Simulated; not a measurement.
### MgTlBr3, from a guessed structure to a relaxed one

Symmetry: Pm-3m, No. 221, cubic system. The conventional cell has a = 5.348 Å, b = 5.348 Å, c = 5.348 Å, α = 90.00°, β = 90.00°, γ = 90.00°. Nearest to Tl lie 12 Br at 3.78 Å. Nearest to Br lie 2 Mg at 2.67 Å. Mg has 6 Br at 2.67 Å nearest. Farther neighbours and most contacts between anions are not listed.

```xyz
5
Lattice="5.3480 0.0000 0.0000 0.0000 5.3480 0.0000 0.0000 0.0000 5.3480" Properties=species:S:1:pos:R:3 pbc="T T T"
Tl    0.0000    0.0000    0.0000
Br    2.6740    2.6740    0.0000
Br    2.6740    0.0000    2.6740
Br    0.0000    2.6740    2.6740
Mg    2.6740    2.6740    2.6740
```

| Property | Result |
| --- | --- |
| method | DFT, PBE, plane-wave PAW, files of the set soft_1, scalar-relativistic, no spin, cell and ions relaxed at zero pressure; PAW set soft_1 (and 1 further level or step) |
| program | unnamed code |
| settings of one run | cutoff 420 eV, 5×5×5 k-mesh, Fermi-Dirac occupations, smearing width 0.05 eV, PAW set soft 1 |
| cost | 2 runs, 4.8 s in all on 4 threads of Arm Neoverse V2, shared host (the runs of this entry) |
| notes | Spin-orbit coupling is left out, which can matter for elements this heavy. |
| space group, relaxed | Pm-3m |
| conventional cell | a = 5.348, b = 5.348, c = 5.348 Å; α = 90.0°, β = 90.0°, γ = 90.0° |
| volume per atom | 30.59 Å³ (guess 30.59) |

MgTlBr3 relaxes to Pm-3m with a = 5.348, b = 5.348 and c = 5.348 Å. The guessed volume was near the relaxed one.

[Logs are printed without paths, hosts, clocks, repeated set-up lines and the standing remarks that a program may print on its own settings, such as how far it seeks lower states.]

[Hosts, paths, dates, database ids (printed as entryN), source tags and the programs' standing remarks are cut or masked in the printed files.]
